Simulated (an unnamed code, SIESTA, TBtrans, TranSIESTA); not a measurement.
# Transport through two Na(110) faces with their outer planes 3.9 Å apart, part 2 of 4

Which level of theory is enough for the transmission of two Na(110) faces with their outer planes 3.9 Å apart? The current runs along the third cell vector; the first and last atoms are layers of the leads.

SIESTA 5.4.2, TranSIESTA 5.4.2, TBtrans 5.4.2 and the unnamed code; PBE, numerical atomic orbitals (DZP), PseudoDojo norm-conserving files converted to PSML; other levels are named step by step (the session's first sound run).

So far. Step 2 (One principal layer of the lead): SIESTA lists orbital radii in bohr. The longest on the lead's atoms, 8.81 bohr, is 4.66 Å, so two such orbitals overlap up to 9.32 Å; the nearest atoms of layers two apart are 15.00 Å apart. The projectors of the pseudopotentials let the Hamiltonian reach a little farther than the overlap. Step 3 (Self-consistent junction, 0 V, case PBE, DZP): The open region is not held to a fixed charge; it ends 2.6e-5 electron over neutrality, which is small.

## Step 4: Transmission at zero bias, case PBE, DZP

This step: PBE, numerical atomic orbitals (DZP), PseudoDojo norm-conserving files converted to PSML; open system by non-equilibrium Green functions (TBtrans 5.4.2).

T(E) comes from the Green function of the saved Hamiltonian with both leads attached, energy by energy.

The input, TBT.fdf:

```
TS.Voltage 0 eV
%block TBT.k
  12 0 0 0.0
  0 14 0 0.0
  0 0 1 0.0
%endblock TBT.k
%block TBT.Contour.line
  from -1.02 eV to 1.02 eV
  delta 0.04 eV
  method mid-rule
%endblock TBT.Contour.line
TBT.T.Bulk true
TBT.DOS.Gf true
TBT.T.Eig 0
TBT.Elecs.Eta 0.0001 eV
%include DEV.fdf
```

Started as:

```bash
> OMP_NUM_THREADS=1 mpirun -n 4 tbtrans TBT.fdf > dzp.tbt0.out
```

Numbers of over 12 decimals in the logs are rounded to 6 here.

What it wrote:

```text
[set-up: chosen lines alone; mixer, timer, moment and ruler lines and repeats of a warning are left out throughout]
                           *  WELCOME TO TBtrans  *
reinit: Reading from file TBT.fdf
reinit: System Label: DEV
tbt: Number of transport k-points = 86
tbt: Electronic temperature (reference)             =  300.0000 K
tbt: No applied bias
tbt:           >> Electrodes <<
tbt: >> Left
tbt:   Chemical shift                               =    0.000000 eV
tbt:   Electronic temperature                       =  300.000000 K
tbt:   Electrode self-energy imaginary Eta          =  0.1000E-03 eV
tbt: >> Right
tbt:   Chemical shift                               =    0.000000 eV
tbt:   Electronic temperature                       =  300.000000 K
tbt:   Electrode self-energy imaginary Eta          =  0.1000E-03 eV
ts:              >> TBtrans contour <<
 Left principal cell is perfect!
 Right principal cell is perfect!
Region (4): [A]-device
  [ 5 -- 8 ]
  [ 1 -- 4 ]
  [ 5 -- 6 ]
  [ 9 -- 12 ]
  [ 7 -- 8 ]
Region (3): [TRI] device region
tbt: Estimated file size of DEV.TBT.nc: 1.864 MB
[...]
Currents (ensure entire Fermi function window):
Left -> Right, V [V] / I [A]:  0.00000     V /  0.00000     A
Left -> Right, V [V] / P [W]:  0.00000     V /  0.00000     W
```

Numbers from this step:

* transmission at the Fermi level: 0.6688
* open channels of the lead: 0.8625
* conductance: 0.6684 G₀
* conductance per area: 4.15e14 S/m²
* thermopower: -3.119 μV/K

One spin. Transmission against energy, zero at the Fermi level:

```csv
energy (eV),transmission
-1.000,0.414
-0.920,0.435
-0.880,0.447
-0.800,0.467
-0.720,0.484
-0.640,0.502
-0.600,0.512
-0.520,0.532
-0.440,0.551
-0.360,0.571
-0.320,0.582
-0.240,0.606
-0.160,0.627
-0.120,0.636
-0.040,0.656
0.000,0.669
0.040,0.680
0.120,0.701
0.160,0.710
0.240,0.729
0.320,0.747
0.360,0.756
0.440,0.776
0.520,0.797
0.600,0.820
0.640,0.830
0.720,0.848
0.800,0.838
0.880,0.803
0.920,0.802
1.000,0.745
```

At the mean Fermi level; k in fractions of b1, b2. Transmission by k, the first 40 of 86 rows:

```
      k1         k2    weight         t
 -0.4167   2.00e-17    0.0119    0.7436
 -0.3333   2.87e-17    0.0119    0.8901
   -0.25   1.27e-17    0.0119    0.9524
 -0.1667   1.44e-17    0.0119    0.9819
-0.08333   7.19e-18    0.0119    0.9945
       0          0  0.005952    0.9974
     0.5  -2.55e-17  0.005952    0.3299
 -0.4167    0.07143    0.0119    0.5394
 -0.3333    0.07143    0.0119    0.8111
   -0.25    0.07143    0.0119    0.9157
 -0.1667    0.07143    0.0119    0.9637
-0.08333    0.07143    0.0119    0.9862
       0    0.07143    0.0119    0.9946
 0.08333    0.07143    0.0119     0.995
  0.1667    0.07143    0.0119    0.9877
    0.25    0.07143    0.0119    0.9678
  0.3333    0.07143    0.0119    0.9264
  0.4167    0.07143    0.0119    0.8351
     0.5    0.07143    0.0119    0.5982
 -0.4167     0.1429    0.0119   4.43e-8
 -0.3333     0.1429    0.0119    0.6363
   -0.25     0.1429    0.0119    0.8393
 -0.1667     0.1429    0.0119    0.9243
-0.08333     0.1429    0.0119     0.964
       0     0.1429    0.0119    0.9825
 0.08333     0.1429    0.0119    0.9883
  0.1667     0.1429    0.0119    0.9849
    0.25     0.1429    0.0119    0.9705
  0.3333     0.1429    0.0119    0.9393
  0.4167     0.1429    0.0119     0.875
     0.5     0.1429    0.0119    0.7171
 -0.4167     0.2143    0.0119    0.4243
 -0.3333     0.2143    0.0119  5.64e-11
   -0.25     0.2143    0.0119    0.6613
 -0.1667     0.2143    0.0119    0.8408
-0.08333     0.2143    0.0119    0.9173
       0     0.2143    0.0119    0.9531
 0.08333     0.2143    0.0119     0.969
  0.1667     0.2143    0.0119    0.9716
    0.25     0.2143    0.0119     0.962
```

Mulliken DOS an atom, one spin over height of the atomic layer and energy from the Fermi level.

Values in states/eV, 22 rows by 4 columns, each cell a mean:
```
0.218 0.266 0.266 0.218
0.247 0.301 0.301 0.247
0.268 0.312 0.312 0.268
0.272 0.315 0.315 0.272
0.252 0.296 0.296 0.252
0.232 0.281 0.281 0.232
0.214 0.268 0.268 0.214
0.204 0.261 0.261 0.204
0.207 0.261 0.261 0.207
0.209 0.261 0.261 0.209
0.217 0.262 0.262 0.217
0.204 0.251 0.251 0.204
0.197 0.245 0.245 0.197
0.206 0.246 0.246 0.206
0.192 0.236 0.236 0.192
0.181 0.229 0.229 0.181
0.176 0.224 0.224 0.176
0.172 0.219 0.219 0.172
0.162 0.213 0.213 0.162
0.167 0.213 0.213 0.167
0.178 0.215 0.215 0.178
0.164 0.204 0.204 0.164
```
Columns: height of the atomic layer (Å) from 13.4 to 23.2 (not evenly spaced); rows upwards: energy from the Fermi level (eV) from -1 to 1.

One spin. Open channels of the lead against energy, zero at the Fermi level:

| energy (eV) | open channels of the lead |
| --- | --- |
| -1.000 | 0.589 |
| -0.960 | 0.601 |
| -0.880 | 0.636 |
| -0.840 | 0.636 |
| -0.800 | 0.636 |
| -0.720 | 0.648 |
| -0.680 | 0.660 |
| -0.640 | 0.672 |
| -0.560 | 0.708 |
| -0.520 | 0.708 |
| -0.440 | 0.732 |
| -0.400 | 0.744 |
| -0.360 | 0.755 |
| -0.280 | 0.791 |
| -0.240 | 0.803 |
| -0.200 | 0.803 |
| -0.120 | 0.815 |
| -0.080 | 0.815 |
| -0.040 | 0.862 |
| 0.000 | 0.863 |
| 0.040 | 0.874 |
| 0.080 | 0.874 |
| 0.120 | 0.874 |
| 0.200 | 0.898 |
| 0.240 | 0.898 |
| 0.280 | 0.910 |
| 0.360 | 0.922 |
| 0.400 | 0.946 |
| 0.440 | 0.946 |
| 0.520 | 0.982 |
| 0.560 | 1.02 |
| 0.640 | 1.04 |
| 0.680 | 1.06 |
| 0.720 | 1.06 |
| 0.800 | 1.05 |
| 0.840 | 1.02 |
| 0.880 | 0.970 |
| 0.960 | 0.946 |
| 1.000 | 0.910 |

One spin; device region. The density of states, device by energy, zero at the Fermi level; read off at these points:

| energy (eV) | density of states, device (states/eV) |
| --- | --- |
| -1.000 | 0.724 |
| -0.920 | 0.777 |
| -0.880 | 0.793 |
| -0.800 | 0.765 |
| -0.720 | 0.748 |
| -0.640 | 0.765 |
| -0.600 | 0.779 |
| -0.520 | 0.807 |
| -0.440 | 0.807 |
| -0.360 | 0.830 |
| -0.320 | 0.861 |
| -0.240 | 0.912 |
| -0.160 | 0.890 |
| -0.120 | 0.879 |
| -0.040 | 0.921 |
| 0.000 | 0.951 |
| 0.040 | 0.964 |
| 0.120 | 0.936 |
| 0.160 | 0.941 |
| 0.240 | 0.933 |
| 0.320 | 0.933 |
| 0.360 | 0.934 |
| 0.440 | 0.964 |
| 0.520 | 1.02 |
| 0.600 | 1.09 |
| 0.640 | 1.12 |
| 0.720 | 1.19 |
| 0.800 | 1.16 |
| 0.880 | 1.07 |
| 0.920 | 1.08 |
| 1.000 | 0.934 |

The conductance is 0.668 G0. By hand: With G0 = 2e²/h = 77.48 µS, G = 0.668 × 77.48 µS = 51.8 µS, a resistance of 19.3 kΩ a cell. Mott's formula S = −(π²k²T/3e) d ln T/dE has the factor 7.33 µV/K × eV at 300 K; T(−0.05 eV) = 0.6534 and T(+0.05 eV) = 0.6831 give a slope of 0.445 per eV and S ≈ -3.26 µV/K, against -3.12 from the full integral. Per area that is a resistance of 0.00241 Ω µm², or 0.540 fΩ m² once the contact resistance of the lead's 0.8617 channels (thermal mean) is taken off.

## Step 5: The same cell by plane waves

This step: PBE, plane waves with PAW; transmission by layers (unnamed code).

Plane waves have no basis tied to the atoms, so this run checks the orbital bases from outside. It uses PAW potentials and a periodic cell whose end atoms stand for the leads. Level: PBE, plane waves with PAW; transmission by layers.

The input, input.yaml:

```yaml
crystal:
  lattice:
    - [4.2, 0.0, 0.0]
    - [2.1, 2.969848481, 0.0]
    - [0.0, 0.0, 36.5683332908]
  atoms:
    - { symbol: Na, position: [0.0, 0.0, 0.040606834] }
    - { symbol: Na, position: [0.5, 0.0, 0.1218205021] }
    - { symbol: Na, position: [0.0, 0.0, 0.2030341701] }
    - { symbol: Na, position: [0.5, 0.0, 0.2842478382] }
    - { symbol: Na, position: [0.0, 0.0, 0.3654615062] }
    - { symbol: Na, position: [0.5, 0.0, 0.4466751743] }
    - { symbol: Na, position: [0.0, 0.0, 0.5533248257] }
    - { symbol: Na, position: [0.5, 0.0, 0.6345384938] }
    - { symbol: Na, position: [0.0, 0.0, 0.7157521618] }
    - { symbol: Na, position: [0.5, 0.0, 0.7969658299] }
    - { symbol: Na, position: [0.0, 0.0, 0.8781794979] }
    - { symbol: Na, position: [0.5, 0.0, 0.959393166] }
kpoints:
  mp_grid: { grid: [6, 8, 1] }
hamiltonian:
  xc: pbe
scf:
  occupations: { method: fermi_dirac, width: 0.05 }
output:
  transmission: { leads: [[0, 2]], e_range: [-1.0, 1.0], de: 0.04, kmesh: [12, 14] }
  write_potential: true
  write_density: true
  volumetric_format: npy
```

Started as:

```bash
> dft run input.yaml --threads 4 --pin off --max-ram 8192MiB --backend cpu --events-out ev --progress --plain --runs-dir out
```

What it wrote:

```text
Warning: crystal.symmetry: narrowed to the stabiliser of the k-point mesh — unitary ops 8 → 4; excluded 4 operations that carry a point of the 6×8×1 mesh (shift [0, 0, 0]) off the mesh (the run samples exactly the mesh kpoints.mp_grid names, as under crystal.symmetry.detect: false, and its converged state has the mesh's symmetry, not the crystal's; ε∞, the Born charges and the force constants of a linear response (`dielectric:` by the response, `phonons.method: dfpt`) are averaged over those of the crystal's operations that the state keeps within a tolerance, where `mesh_tensors`, `unaveraged_element` or `gamma_mean_max_change_ev_ang2` stands beside them; [rest of the remark cut]
Engine: dft, x86_64-unknown-linux-gnu
Pseudopotentials: kind: paw
Pseudopotential: Na, paw, valence charge 9, recommended cutoff 420 eV (normal), Na.paw
Functional definition: PBE
  parameter kappa = 0.804
  parameter beta = 0.066725
  exchange = pbe_x(kappa = kappa, mu = beta*pi^2/3)
  correlation = pbe_c(beta = beta)
Crystal: 12 atoms, lattice volume = 456.130 Å³
Basis set: ecut = 420 eV, 8749 PW (Γ)
Bands: 66, of which v1, the nominal top of the filled ones, is band 54 counted from 1 (53 counted from 0)
Symmetry: 4 space group operations
k-points: 26 of 48
Non-local potential: Na, projectors of the file, l = 0: 3, l = 1: 2, l = 2: 1
PAW form: soft (Blöchl's): semilocal exchange-correlation on the pseudo side does not see the compensation charge
PAW one-centre angular grid: Na, 110 points (default); XC on 64 Gauss nodes
Initial density: superposition of atomic densities (neutral atoms: chi_scale 0, normalization atom), corrected by the library's trained network
Initial wavefunctions: pseudopotential atomic-orbital guess
Functional: x = pbe(κ = 0.804, μ = 0.219515), c = pbe(β = 0.066725)
SCF iter   1: F=—  HF=-17836.957244 eV  |F-HF|=—  |Δ(HF+E_count)|=         —  Δρ=5.72e-4  dr2=1.57e-1  ethr=1.77e-3  ⟨swp⟩=8.3  Hψ=7065  notcnv=0  defer=23
preconditioner: auto → Kerker (q_TF=auto, 2.146 Å⁻¹)  [metal: Δε(μ)=0.028 eV  Ē_g=3.212 eV  σ=0.050 eV  W_gap=0.14  n_scr=86 (ndim 8)  ℏωp=6.0 eV  f_vac=0.000  D(μ)=6.43/eV (n_scr^D=18)]
SCF iter   2: F=—  HF=-17836.953418 eV  |F-HF|=—  |Δ(HF+E_count)|=   3.83e-3  Δρ=3.26e-4  dr2=9.00e-2  ethr=1.45e-4  ⟨swp⟩=1.5  Hψ=1999  notcnv=0  defer=33
SCF iter   3: F=—  HF=-17836.952761 eV  |F-HF|=—  |Δ(HF+E_count)|=   6.57e-4  Δρ=4.72e-4  dr2=5.89e-3  ethr=8.34e-5  ⟨swp⟩=1.0  Hψ=1651  notcnv=0  defer=33
SCF iter   4: F=—  HF=-17836.952294 eV  |F-HF|=—  |Δ(HF+E_count)|=   4.67e-4  Δρ=1.02e-4  dr2=2.09e-4  ethr=5.45e-6  ⟨swp⟩=1.0  Hψ=1651  notcnv=0  defer=33
SCF iter   5: F=—  HF=-17836.952284 eV  |F-HF|=—  |Δ(HF+E_count)|=   1.00e-5  Δρ=4.70e-5  dr2=1.96e-5  ethr=1.93e-7  ⟨swp⟩=2.4  Hψ=2811  notcnv=0  defer=33
SCF iter   6: F=—  HF=-17836.952249 eV  |F-HF|=—  |Δ(HF+E_count)|=   3.41e-5  Δρ=6.78e-6  dr2=3.19e-6  ethr=1.82e-8  ⟨swp⟩=2.7  Hψ=3253  notcnv=0  defer=34
SCF iter   7: F=—  HF=-17836.952249 eV  |F-HF|=—  |Δ(HF+E_count)|=   1.41e-7  Δρ=3.87e-6  dr2=1.17e-7  ethr=2.95e-9  ⟨swp⟩=1.0  Hψ=1669  notcnv=0  defer=37
SCF iter   8: F=-17836.952249 eV  HF=-17836.952249 eV  |F-HF|=3.41e-8  |Δ(HF+E_count)|=   2.30e-8  Δρ=1.58e-6  dr2=3.89e-8  ethr=9.26e-11  ⟨swp⟩=9.5  Hψ=5512  notcnv=0
SCF 1 converged in 8 iterations: F = -17836.952249 eV  dr2 = 3.89e-8
  greatest PAW one-centre occupation: 0.999 electrons in one spin orbital (limit 2), on the Na atom at site 6 (counted from 0), in its partial waves of l = 0
transmission: 432 of 4300 steps passed
transmission: 862 of 4300 steps passed
[...]
transmission: 4300 of 4300 steps passed
SCF converged after 8 iterations
Free energy (F): -17836.952249 eV
Harris-Foulkes:  -17836.952249 eV  (|F-HF|=3.41e-8)
Internal energy: -17836.900129 eV  (E = F + TS)
E sigma→0 (E₀):  -17836.926189 eV
Entropy (-TS):   -0.052120 eV (-4.343 meV/atom)
Fermi energy:    1.627080 eV
--- Per-component energies (eV) ---
  E_band       = -2906.547419
  E_kinetic    = 1441.492129
  E_local      = -17725.984176  (includes V_loc(G=0)·N_el)
  E_nonlocal   = 1381.172409
  E_hartree    = 6533.365903
  E_xc         = -459.878927
  E_vxc        = -590.870958  (∫ρ·V_xc dr)
  E_paw        = -3157.973146  (= ΣΔE_a)
  E_vpaw       = -479.083480  (= ΣTr[D̂ρ^β])
  E_aug_tail   = -0.000394  (compensation charges beyond the density's cutoff)
  E_ewald      = -5849.093928
  E_smearing   = -0.052120  (= −TS)
  E_closure    = -0.000000  (closes the sum)
  Σ components = -17836.952249   (vs F -17836.952249, Δ=0.00e0)
--- Band table (eV; the first three rows and the last of 26) ---
  k-point 0: bands = [... 50 lower, -1.4456, -1.1782, -1.0681, -0.5994, -0.4894, 0.2009, 0.3005, 1.2224, ... 8 higher]
  k-point 1: bands = [... 50 lower, -1.1719, -0.9060, -0.7963, -0.3299, -0.2204, 0.4668, 0.5656, 1.4835, ... 8 higher]
  k-point 2: bands = [... 50 lower, -0.3593, -0.0975, 0.0112, 0.4706, 0.5789, 1.2563, 1.3535, 2.2587, ... 8 higher]
  k-point 25: bands = [... 50 lower, 1.6684, 1.6684, 1.7449, 1.7449, 1.9862, 1.9862, 2.0896, 2.0896, ... 8 higher]
--- Transmission ---
  basis      : 103 plane waves across, 50 finite elements along
  points     : 86, standing for a mesh of 12 x 14
  energies   : 51 from -1.000000 to 1.000000 eV about the Fermi level, 0.040000 eV apart; the leads are filled to 0.000000 eV, and channels, transmission and decay are at 0.000000 eV
  crystal 0  : Na2, at the sites [0, 2], period 5.9397 Å, over 35.64 Å; its Hamiltonian steps by up to 6.2 meV
    offset         : up to 0.0000 Å between an atom of the period and one for which it stands
    channels       : 8.630952e-1 a spin
    conductance    : none, the energies end too early or step too widely for 300 K: set another output.transmission.e_range or a lower de, or, where they end at an eighth of basis.ecutwfc, a higher one
    slowest decay  : 0.0685 /Å at (-0.4167, 0.1429)
  junction   : crystal 0 to crystal 0, 2.97 to 33.60 Å
    transmission   : 6.624288e-1 a spin
    conductance    : none, the energies end too early or step too widely for 300 K: set another output.transmission.e_range or a lower de, or, where they end at an eighth of basis.ecutwfc, a higher one
```

Elapsed: 1.8 min, on 4 threads; peak memory 1.2 GiB.

Numbers from this step:

```
free energy                     : -17836.9522 eV
transmission at the Fermi level : 0.6624
```

One spin. Transmission against energy, zero at the Fermi level:

```
energy (eV)  transmission
     -1.000         0.406
     -0.920         0.426
     -0.800         0.458
     -0.720         0.476
     -0.600         0.504
     -0.520         0.525
     -0.440         0.545
     -0.320         0.575
     -0.240         0.599
     -0.160         0.620
     -0.040         0.650
      0.000         0.662
      0.040         0.674
      0.160         0.704
      0.240         0.724
      0.320         0.743
      0.440         0.773
      0.520         0.795
      0.600         0.818
      0.720         0.848
      0.760         0.849
      0.800         0.839
      0.920         0.801
      1.000         0.747
```

One spin. Open channels of the lead against energy, zero at the Fermi level:

energy (eV), open channels of the lead and a bar from the least value:
```
   -1.000       0.59 
   -0.920       0.61 #
   -0.880       0.64 ###
   -0.800       0.64 ###
   -0.720       0.65 ####
   -0.640       0.67 #####
   -0.600       0.68 ######
   -0.520       0.71 #######
   -0.440       0.72 ########
   -0.360       0.74 ##########
   -0.320       0.78 ############
   -0.240       0.80 #############
   -0.160       0.80 #############
   -0.120       0.82 ##############
   -0.040       0.85 ################
    0.000       0.86 #################
    0.040       0.88 ##################
    0.120       0.88 ##################
    0.160       0.90 ###################
    0.240       0.90 ###################
    0.320       0.92 #####################
    0.360       0.93 ######################
    0.440       0.95 ######################
    0.520       0.98 #########################
    0.600       1.02 ###########################
    0.640       1.05 #############################
    0.720       1.07 ##############################
    0.800       1.05 #############################
    0.880       0.99 #########################
    0.920       0.98 #########################
    1.000       0.91 ####################
```

The transmission at the Fermi level is 0.662.

The transmission at the Fermi level comes to 0.662.

(Continued in part 3 of 4.)

[Logs are printed without paths, hosts, clocks, repeated set-up lines and the standing remarks that a program may print on its own settings, such as how far it seeks lower states.]

[Hosts, paths, dates, database ids (printed as entryN), source tags and the programs' standing remarks are cut or masked in the printed files.]

[The hand estimate by Mott's formula is printed only where it lies within 25 % of the full integral.]
